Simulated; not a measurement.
# Simulated STM of Al(110)-(1x3) missing row, part 3 of 3

What would an STM show on Al(110)-(1x3) missing row at several biases?

Plane-wave DFT, PBE, built-in PAW (the session's first sound run).

So far, work function, upper face (eV): step 2 (relaxing the slab) 3.96; step 3 (band densities for the images) 3.97.

**4. Another functional: hamiltonian.xc = "rpbe"**

This step: plane-wave DFT, RPBE, built-in PAW; Tersoff-Hamann images, but for the change named below.

The geometry is kept and the functional is RPBE; other changes against the main runs: but for the change named below files.

The input, input.yaml:

```yaml
crystal:
  lattice:
    - [12.15, 0.0, 0.0]
    - [0.0, 2.8637824638, 0.0]
    - [0.0, 0.0, 22.7275649276]
  atoms:
    - { symbol: Al, position: [1.7e-09, 0.0, 0.3739951916] }
    - { symbol: Al, position: [0.3333333317, 0.0, 0.3739951916] }
    - { symbol: Al, position: [0.6666666667, 0.0, 0.3739951916] }
    - { symbol: Al, position: [0.1666666667, 0.5, 0.4369975958] }
    - { symbol: Al, position: [0.5000000017, 0.5, 0.4369975958] }
    - { symbol: Al, position: [0.8333333317, 0.5, 0.4369975958] }
    - { symbol: Al, position: [0.0005587704, 0.0, 0.4976548439] }
    - { symbol: Al, position: [0.3327745629, 0.0, 0.4976548439] }
    - { symbol: Al, position: [0.6666666667, 0.0, 0.5029292741] }
    - { symbol: Al, position: [0.1666666667, 0.5, 0.5617715986] }
    - { symbol: Al, position: [0.5028526401, 0.5, 0.5605648916] }
    - { symbol: Al, position: [0.8304806933, 0.5, 0.5605648916] }
    - { symbol: Al, position: [-0.00198052, 0.0, 0.6196785535] }
    - { symbol: Al, position: [0.3353138534, 0.0, 0.6196785535] }
kpoints:
  mp_grid: { grid: [6, 20, 1] }
hamiltonian:
  xc: rpbe
scf:
  occupations: { method: fermi_dirac, width: 0.05 }
  convergence: { dr2_threshold: 1.0e-09 }
  n_extra_bands: 28
efield:
  axis: 3
  dipole_correction: true
  ramp_position: 0.97
  ramp_width: 0.06
output:
  band_densities: [{ e_range: [-1.0, 0] }, { e_range: [0, 1.0] }]
  write_potential: true
  write_density: true
  volumetric_format: npy
```

Command:

```bash
> dft run input.yaml --threads 2 --pin off --max-ram 3072MiB --backend cpu --events-out ev --progress --plain --runs-dir out
```

Numbers of over 12 decimals in the logs are rounded to 6 here.

Output:

```text
[...]
Crystal: 14 atoms, lattice volume = 790.805 Å³
Basis set: ecut = 420 eV, 15467 PW (Γ)
Bands: 49, of which v1, the nominal top of the filled ones, is band 21 counted from 1 (20 counted from 0)
Symmetry: 4 space group operations
[...]
k-points: 44 of 120
[...]
SCF iter   1: F=—  HF=-7562.418807 eV  |F-HF|=—  |Δ(HF+E_count)|=         —  Δρ=1.55e-3  dr2=4.82e-2  ethr=1.77e-3  p=-0.001 e·Å  D=-2.66e-4 V/Å  ΔV_dip=0.01 eV  dr2_dipole=7.54e-3  V_vac-E_F(+/−)=3.89/3.88 eV  ⟨swp⟩=8.3  Hψ=12206  notcnv=0  defer=488
[...]
SCF iter   8: F=-7562.413029 eV  HF=-7562.413029 eV  |F-HF|=4.41e-10  |Δ(HF+E_count)|=   1.61e-8  Δρ=1.01e-7  dr2=2.24e-10  ethr=2.38e-12  p=0.010 e·Å  D=2.26e-3 V/Å  ΔV_dip=-0.05 eV  dr2_dipole=6.23e-12  V_vac-E_F(+/−)=3.90/3.95 eV  ⟨swp⟩=31.2  Hψ=17600  notcnv=0
the search or the solves at the SCF's close seem to have found levels that the self-consistency loop had missed (the run counts 1). By its estimate they hold under 1e-12 electrons; where the run keeps them, the occupations were computed again with them
SCF 1 converged in 8 iterations: F = -7562.413029 eV  dr2 = 2.24e-10
[...]
SCF converged after 8 iterations
Free energy (F): -7562.413029 eV
[...]
Internal energy: -7562.368500 eV  (E = F + TS)
E sigma→0 (E₀):  -7562.390764 eV
Entropy (-TS):   -0.044529 eV (-3.181 meV/atom)
Fermi energy:    -0.357328 eV
Dipole field:    D = 0.002260 V/Å  (p = 0.009878 e·Å, saw-weighted, corrected)
Work function:   Φ+ = 3.8992 eV   Φ− = 3.9506 eV
[...]
--- Band table (eV; the first three rows and the last of 44) ---
  k-point 0: bands = [... 17 lower, -2.1902, -1.3706, -1.0249, -0.6254, -0.0741, 0.1489, 0.5814, 0.8291, ... 24 higher]
  k-point 1: bands = [... 17 lower, -2.1483, -1.3297, -0.9828, -0.5840, -0.0330, 0.1885, 0.6225, 0.8708, ... 24 higher]
  k-point 2: bands = [... 17 lower, -2.0228, -1.2094, -0.8568, -0.4601, 0.0887, 0.3051, 0.7450, 0.9947, ... 24 higher]
  k-point 43: bands = [... 17 lower, -1.5458, -1.4614, -0.8380, -0.4675, -0.4385, -0.4182, -0.3684, 0.1874, ... 24 higher]
--- Band densities, each state counted as filled ---
  window                                       electrons  max residual (eV)  cut levels
  e_range: [-1, 0]                              6.233333             8.5e-6           0
  e_range: [0, 1]                               7.250000             4.9e-4           0
```

It took 1.7 min on 2 threads of Arm Neoverse V2, shared host; peak memory 2.1 GiB; 3.4 min of CPU time.

This step gave:

| Property | Result |
| --- | --- |
| energy at zero smearing | -7562.3908 eV |
| work function, upper face | 3.899 eV |
| work function, lower face | 3.951 eV |
| dipole along the normal | 0.009878 e·Å |
| decay constant at -1 V | 1.094 Å⁻¹ |
| decay constant at +1 V | 0.9825 Å⁻¹ |
| step between the vacuum levels | -0.05137 eV |

Tip height over the top atom over a1 and a2. Constant current at the density 5.771e-04 e/Å^3, sample bias +1 V.

Ten even steps from '0' (1.80 Å) to '9' (3.35 Å):
```
999877789999998643100013468999
998876788999987643100013467899
998876788999987643100013467899
998776778999987643100013467899
998776778999987642100012467899
998766678999987642100012467899
998766678999987642100012467899
998766678999987642100012467899
988766678899987642100012467899
988766678899987642100012467899
988766678899987642100012467899
998766678999987642100012467899
998766678999987642100012467899
998766678999987642100012467899
998776778999987642100012467899
998776778999987643100013467899
998876788999987643100013467899
998876788999987643100013467899
999877789999998643100013468999
999877789999998643100013468999
```
Columns: a1 from 0 to 0.967; rows upwards: a2 from 0 to 0.95.

The work function comes to 3.90 eV, -0.07 eV from the first level.

**5. Another functional: hamiltonian.xc = "r2scan"**

This step: plane-wave DFT, r2SCAN, built-in PAW; Tersoff-Hamann images, but for the change named below.

The geometry is kept and the functional is r2SCAN; other changes against the main runs: but for the change named below files and cutoff 420 → 500.

input.yaml, as its differences from that of step 4:

```diff
@@ -23,3 +23,3 @@
 hamiltonian:
-  xc: rpbe
+  xc: r2scan
 scf:
```

Output:

```text
[...]
Crystal: 14 atoms, lattice volume = 790.805 Å³
Basis set: ecut = 500 eV, 20121 PW (Γ), exchange–correlation on 360×96×720 points (64 copies of the dense FFT grid, shifted against one another)
Bands: 49, of which v1, the nominal top of the filled ones, is band 21 counted from 1 (20 counted from 0)
Symmetry: 4 space group operations
[...]
k-points: 44 of 120
[...]
SCF iter   1: F=—  HF=-7560.920648 eV  |F-HF|=—  |Δ(HF+E_count)|=         —  Δρ=2.17e-3  dr2=6.75e-2  dr2_τ=4.66e-2  ethr=1.77e-3  p=-0.001 e·Å  D=-2.66e-4 V/Å  ΔV_dip=0.01 eV  dr2_dipole=6.29e-3  V_vac-E_F(+/−)=3.95/3.95 eV  ⟨swp⟩=8.3  Hψ=12425  notcnv=0  defer=513
[...]
SCF iter  10: F=-7561.017473 eV  HF=-7561.017473 eV  |F-HF|=2.00e-11  |Δ(HF+E_count)|=  2.36e-10  Δρ=1.64e-8  dr2=3.21e-12  dr2_τ=1.50e-14  ethr=1.00e-12  p=0.012 e·Å  D=2.64e-3 V/Å  ΔV_dip=-0.06 eV  dr2_dipole=7.06e-15  V_vac-E_F(+/−)=4.02/4.08 eV  ⟨swp⟩=7.4  Hψ=7090  notcnv=0
SCF 1 converged in 10 iterations: F = -7561.017473 eV  dr2 = 3.21e-12
[...]
WARN: The input density's exchange-correlation potential varies sharply where the density is thin. Do not read a vacuum level from v_tot or v_xc, or from such a field of the output density. On a cell that repeats whose density bears no net charge and no dipole along the vacuum's axis use v_es (v_loc + v_h of the components); under efield.dipole_correction with no amplitude use v_es + v_field, which holds any external [...]
SCF converged after 10 iterations
an eigenvalue changed by more than its tolerance at an iteration that met the thresholds in force, so the SCF went on 1 time: the last check found none over its tolerance
Free energy (F): -7561.017473 eV
[...]
Internal energy: -7560.976467 eV  (E = F + TS)
E sigma→0 (E₀):  -7560.996970 eV
Entropy (-TS):   -0.041007 eV (-2.929 meV/atom)
Fermi energy:    -0.460574 eV
Dipole field:    D = 0.002639 V/Å  (p = 0.011532 e·Å, saw-weighted, corrected)
Work function:   Φ+ = 4.0152 eV   Φ− = 4.0752 eV
[...]
--- Band table (eV; the first three rows and the last of 44) ---
  k-point 0: bands = [... 17 lower, -2.4472, -1.4609, -1.2329, -0.7827, -0.1506, 0.0667, 0.5437, 0.8071, ... 24 higher]
  k-point 1: bands = [... 17 lower, -2.4024, -1.4193, -1.1874, -0.7385, -0.1074, 0.1088, 0.5874, 0.8511, ... 24 higher]
  k-point 2: bands = [... 17 lower, -2.2682, -1.2986, -1.0510, -0.6062, 0.0202, 0.2325, 0.7171, 0.9814, ... 24 higher]
  k-point 43: bands = [... 17 lower, -1.6982, -1.5224, -0.8998, -0.5708, -0.5307, -0.5161, -0.4668, 0.1516, ... 24 higher]
--- Band densities, each state counted as filled ---
  window                                       electrons  max residual (eV)  cut levels
  e_range: [-1, 0]                              5.866667             1.4e-6           0
  e_range: [0, 1]                               6.800000             3.1e-4           0
```

Run time: 4.2 min. Hardware: 2 threads; peak memory 2.6 GiB; 8.3 min of CPU time.

This step gave:

| Quantity | Value |
| --- | --- |
| energy at zero smearing | -7560.9970 eV |
| work function, upper face | 4.015 eV |
| work function, lower face | 4.075 eV |
| dipole along the normal | 0.01153 e·Å |
| decay constant at -1 V | 1.152 Å⁻¹ |
| decay constant at +1 V | 1.046 Å⁻¹ |
| step between the vacuum levels | -0.05997 eV |

Tip height over the top atom over a1 and a2. Constant current at the density 4.544e-04 e/Å^3, sample bias +1 V.

Ten even steps from '0' (1.83 Å) to '9' (3.34 Å):
```
999877789999987642100012467899
999877789999987642100012467899
999877789999987642100012467899
998877788999987642100012467899
998877788999987642100012467899
998876788999987642100012467899
998776778999987642100012467899
998776778999987542100012457899
998766678999987542100012457899
998766678999987542100012457899
998766678999887542100012457889
998766678999887542100012457889
998766678999887542100012457889
998766678999987542100012457899
998766678999987542100012457899
998776778999987542100012457899
998776778999987642100012467899
998876788999987642100012467899
998877788999987642100012467899
998877788999987642100012467899
999877789999987642100012467899
999877789999987642100012467899
999877789999987642100012467899
999877789999987642100012467899
```
Columns: a1 from 0 to 0.967; rows upwards: a2 from 0 to 0.958.

The work function comes to 4.02 eV, +0.05 eV from the first level.

**6. A changed input**

This step: plane-wave DFT, PBE, built-in PAW; Tersoff-Hamann images.

A run with a changed input: it repeats the earlier run that gave the images with kpoints.mp_grid.grid from [6, 20, 1] to [2, 5, 1]; its output block differs too.

input.yaml, as its differences from that of step 5:

```diff
@@ -21,5 +21,5 @@
 kpoints:
-  mp_grid: { grid: [6, 20, 1] }
+  mp_grid: { grid: [2, 5, 1] }
 hamiltonian:
-  xc: r2scan
+  xc: pbe
 scf:
```

Output:

```text
[...]
Crystal: 14 atoms, lattice volume = 790.805 Å³
Basis set: ecut = 420 eV, 15467 PW (Γ)
Bands: 49, of which v1, the nominal top of the filled ones, is band 21 counted from 1 (20 counted from 0)
Symmetry: 4 space group operations
[...]
k-points: 6 of 10
[...]
SCF iter   1: F=—  HF=-7520.895013 eV  |F-HF|=—  |Δ(HF+E_count)|=         —  Δρ=1.94e-3  dr2=1.50e-1  ethr=1.77e-3  p=-0.001 e·Å  D=-2.66e-4 V/Å  ΔV_dip=0.01 eV  dr2_dipole=1.35e-2  V_vac-E_F(+/−)=3.84/3.83 eV  ⟨swp⟩=8.5  Hψ=1660  notcnv=0  defer=52
[...]
SCF iter   9: F=-7520.876135 eV  HF=-7520.876135 eV  |F-HF|=2.42e-10  |Δ(HF+E_count)|=   1.84e-8  Δρ=1.75e-7  dr2=8.24e-10  ethr=2.38e-12  p=0.014 e·Å  D=3.22e-3 V/Å  ΔV_dip=-0.07 eV  dr2_dipole=1.02e-10  V_vac-E_F(+/−)=3.93/4.00 eV  ⟨swp⟩=32.5  Hψ=2382  notcnv=0
SCF 1 converged in 9 iterations: F = -7520.876135 eV  dr2 = 8.24e-10
[...]
SCF converged after 9 iterations
Free energy (F): -7520.876135 eV
[...]
Internal energy: -7520.831925 eV  (E = F + TS)
E sigma→0 (E₀):  -7520.854030 eV
Entropy (-TS):   -0.044210 eV (-3.158 meV/atom)
Fermi energy:    -0.365801 eV
Dipole field:    D = 0.003222 V/Å  (p = 0.014081 e·Å, saw-weighted, corrected)
Work function:   Φ+ = 3.9307 eV   Φ− = 4.0039 eV
[...]
--- Band table (eV; the first three rows and the last of 6) ---
  k-point 0: bands = [... 17 lower, -2.3191, -1.5562, -1.1370, -0.7754, -0.2347, 0.0021, 0.4442, 0.6806, ... 24 higher]
  k-point 1: bands = [... 17 lower, -1.6539, -1.0097, -0.4921, -0.1220, 0.1948, 0.4479, 0.5259, 1.0078, ... 24 higher]
  k-point 2: bands = [... 17 lower, -1.4532, -1.2959, -0.9497, -0.8104, -0.6643, -0.2804, -0.2233, -0.1651, ... 24 higher]
  k-point 5: bands = [... 17 lower, -2.0606, -1.4490, -1.0137, -0.8370, -0.8237, -0.2877, -0.2373, -0.1861, ... 24 higher]
--- Band densities, each state counted as filled ---
  window                                       electrons  max residual (eV)  cut levels
  e_range: [-1, 0]                              5.000000             5.4e-6           0
  e_range: [0, 1]                               9.000000             1.7e-4           0
```

Run time: 13 s. Hardware: 2 threads; peak memory 0.87 GiB; 25 s of CPU time.

| quantity | this run | earlier run | difference |
| --- | --- | --- | --- |
| work function, upper face (eV) | 3.931 | 3.967 | -0.036 |
| work function, lower face (eV) | 4.004 | 4.021 | -0.017 |
| dipole along the normal (e·Å) | 0.01408 | 0.01026 | 0.0038 |
| decay constant at -1 V (Å⁻¹) | 1.118 | 1.112 | 0.0059 |
| decay constant at +1 V (Å⁻¹) | 1.006 | 1.002 | 0.0038 |
| corrugation at +1 V, setpoint from 3 Å (Å) | 1.480 | 1.562 | -0.082 |

What moves beyond 0.01 in its unit (for the dipole 0.5 % and 5e-5 e·Å, for corrugations under 0.1 Å a tenth of their size): dipole along the normal (+0.00382 e·Å), corrugation at +1 V, setpoint from 3 Å (-0.082 Å), work function, upper face (-0.0365 eV) and work function, lower face (-0.0166 eV).

The change shows in the results, which are not taken further.

**7. A changed input: scf.mixing.preconditioner = "ldos"**

Another changed input: it repeats the earlier run that gave the images with scf.mixing.preconditioner to ldos; its output block differs too.

input.yaml, as its differences from that of step 6:

```diff
@@ -21,3 +21,3 @@
 kpoints:
-  mp_grid: { grid: [2, 5, 1] }
+  mp_grid: { grid: [6, 20, 1] }
 hamiltonian:
@@ -28,2 +28,3 @@
   n_extra_bands: 28
+  mixing: { preconditioner: ldos }
 efield:
```

Output:

```text
[...]
Crystal: 14 atoms, lattice volume = 790.805 Å³
Basis set: ecut = 420 eV, 15467 PW (Γ)
Bands: 49, of which v1, the nominal top of the filled ones, is band 21 counted from 1 (20 counted from 0)
Symmetry: 4 space group operations
[...]
k-points: 44 of 120
[...]
SCF iter   1: F=—  HF=-7520.866993 eV  |F-HF|=—  |Δ(HF+E_count)|=         —  Δρ=1.20e-3  dr2=4.81e-2  ethr=1.77e-3  p=-0.001 e·Å  D=-2.66e-4 V/Å  ΔV_dip=0.01 eV  dr2_dipole=7.07e-3  V_vac-E_F(+/−)=3.99/3.99 eV  ⟨swp⟩=8.3  Hψ=12226  notcnv=0  defer=480
[...]
SCF iter   8: F=-7520.865755 eV  HF=-7520.865755 eV  |F-HF|=4.16e-10  |Δ(HF+E_count)|=   7.75e-9  Δρ=8.41e-8  dr2=1.20e-10  ethr=2.38e-12  p=0.010 e·Å  D=2.35e-3 V/Å  ΔV_dip=-0.05 eV  dr2_dipole=1.11e-12  V_vac-E_F(+/−)=3.97/4.02 eV  ⟨swp⟩=28.4  Hψ=16422  notcnv=0
SCF 1 converged in 8 iterations: F = -7520.865755 eV  dr2 = 1.20e-10
[...]
SCF converged after 8 iterations
Free energy (F): -7520.865755 eV
[...]
Internal energy: -7520.820548 eV  (E = F + TS)
E sigma→0 (E₀):  -7520.843152 eV
Entropy (-TS):   -0.045207 eV (-3.229 meV/atom)
Fermi energy:    -0.436666 eV
Dipole field:    D = 0.002348 V/Å  (p = 0.010260 e·Å, saw-weighted, corrected)
Work function:   Φ+ = 3.9672 eV   Φ− = 4.0205 eV
[...]
--- Band table (eV; the first three rows and the last of 44) ---
  k-point 0: bands = [... 17 lower, -2.2539, -1.4773, -1.0906, -0.6906, -0.1654, 0.0706, 0.5012, 0.7507, ... 24 higher]
  k-point 1: bands = [... 17 lower, -2.2121, -1.4359, -1.0486, -0.6493, -0.1241, 0.1103, 0.5424, 0.7925, ... 24 higher]
  k-point 2: bands = [... 17 lower, -2.0867, -1.3138, -0.9230, -0.5256, -0.0019, 0.2272, 0.6651, 0.9168, ... 24 higher]
  k-point 43: bands = [... 17 lower, -1.6070, -1.5757, -0.9397, -0.5470, -0.5222, -0.4979, -0.4491, 0.0999, ... 24 higher]
--- Band densities, each state counted as filled ---
  window                                       electrons  max residual (eV)  cut levels
  e_range: [-1, 0]                              6.266667             8.9e-6           0
  e_range: [0, 1]                               7.250000             4.9e-4           0
```

Wall time 96 s (2 threads); peak memory 2.1 GiB; 3.2 min of CPU time.

This step gave:

* energy at zero smearing: -7520.8432 eV
* work function, upper face: 3.967 eV
* work function, lower face: 4.021 eV
* dipole along the normal: 0.01026 e·Å
* decay constant at -1 V: 1.112 Å⁻¹
* decay constant at +1 V: 1.002 Å⁻¹
* step between the vacuum levels: -0.05336 eV

Tip height over the top atom over a1 and a2. Constant current at the density 5.434e-04 e/Å^3, sample bias +1 V.

Ten even steps from '0' (1.79 Å) to '9' (3.34 Å):
```
999877789999997643100013467999
999877789999987643100013467899
998877788999987642100012467899
998877788999987642100012467899
998876788999987642100012467899
998776778999987642100012467899
998776778999987642100012467899
998766678999987642100012467899
998766678999987642100012467899
998766678999987642100012467899
998766678999987642100012467899
998766678999987642100012467899
998776778999987642100012467899
998776778999987642100012467899
998876788999987642100012467899
998877788999987642100012467899
998877788999987642100012467899
999877789999987643100013467899
999877789999997643100013467999
999877789999997643100013467999
```
Columns: a1 from 0 to 0.967; rows upwards: a2 from 0 to 0.95.

| quantity | this run | earlier run | difference |
| --- | --- | --- | --- |
| work function, upper face (eV) | 3.967 | 3.967 | -4.3e-10 |
| work function, lower face (eV) | 4.021 | 4.021 | 9.3e-11 |
| dipole along the normal (e·Å) | 0.01026 | 0.01026 | 1.0e-10 |
| decay constant at -1 V (Å⁻¹) | 1.112 | 1.112 | 3.7e-9 |
| decay constant at +1 V (Å⁻¹) | 1.002 | 1.002 | 4.5e-5 |
| corrugation at +1 V, setpoint from 3 Å (Å) | 1.562 | 1.562 | 4.2e-6 |

Nothing in the table moves by 0.01 in its unit (for the dipole 0.5 % and 5e-5 e·Å).

**8. Results**

```
work function                                                       : 3.97 eV
filled states, sample bias -0.3 V, setpoint the mean density at 5 Å : corrugation 1.9 Å, highest 0.7 Å off the nearest upper atom (Al)
filled states, sample bias -1 V, setpoint the mean density at 5 Å   : corrugation 2.0 Å, highest 0.7 Å off the nearest upper atom (Al)
filled states, sample bias -2 V, setpoint the mean density at 5 Å   : corrugation 1.7 Å, highest over Al
empty states, sample bias +0.3 V, setpoint the mean density at 3 Å  : corrugation 1.8 Å, highest over Al
empty states, sample bias +0.3 V, setpoint the mean density at 5 Å  : corrugation 1.2 Å, highest 1.4 Å off the nearest upper atom (Al)
empty states, sample bias +1 V, setpoint the mean density at 3 Å    : corrugation 1.6 Å, highest over Al
empty states, sample bias +1 V, setpoint the mean density at 5 Å    : corrugation 0.85 Å, highest over Al
empty states, sample bias +2 V, setpoint the mean density at 3 Å    : corrugation 1.6 Å, highest over Al
empty states, sample bias +2 V, setpoint the mean density at 5 Å    : corrugation 0.88 Å, highest over Al
```

What this shows: The bright spots lie over a point to the side of Al or, by bias and height, over Al in the filled states and over Al or, by bias and height, over a site between the upper atoms in the empty states, with corrugations from 0.85 to 2.0 Å. Between 3 and 5 Å the density falls as exp(−2κz) with κ from 0.97 to 1.15 Å⁻¹, so the current drops by a factor of 6.9 to 10 per ångström. The Tersoff-Hamann model takes an s-wave tip and leaves out forces between tip and sample. The in-plane cell was held at the value typed in, not relaxed.

[Logs are printed without paths, hosts, clocks, repeated set-up lines and the standing remarks that a program may print on its own settings, such as how far it seeks lower states.]

[Hosts, paths, dates, database ids (printed as entryN), source tags and the programs' standing remarks are cut or masked in the printed files.]
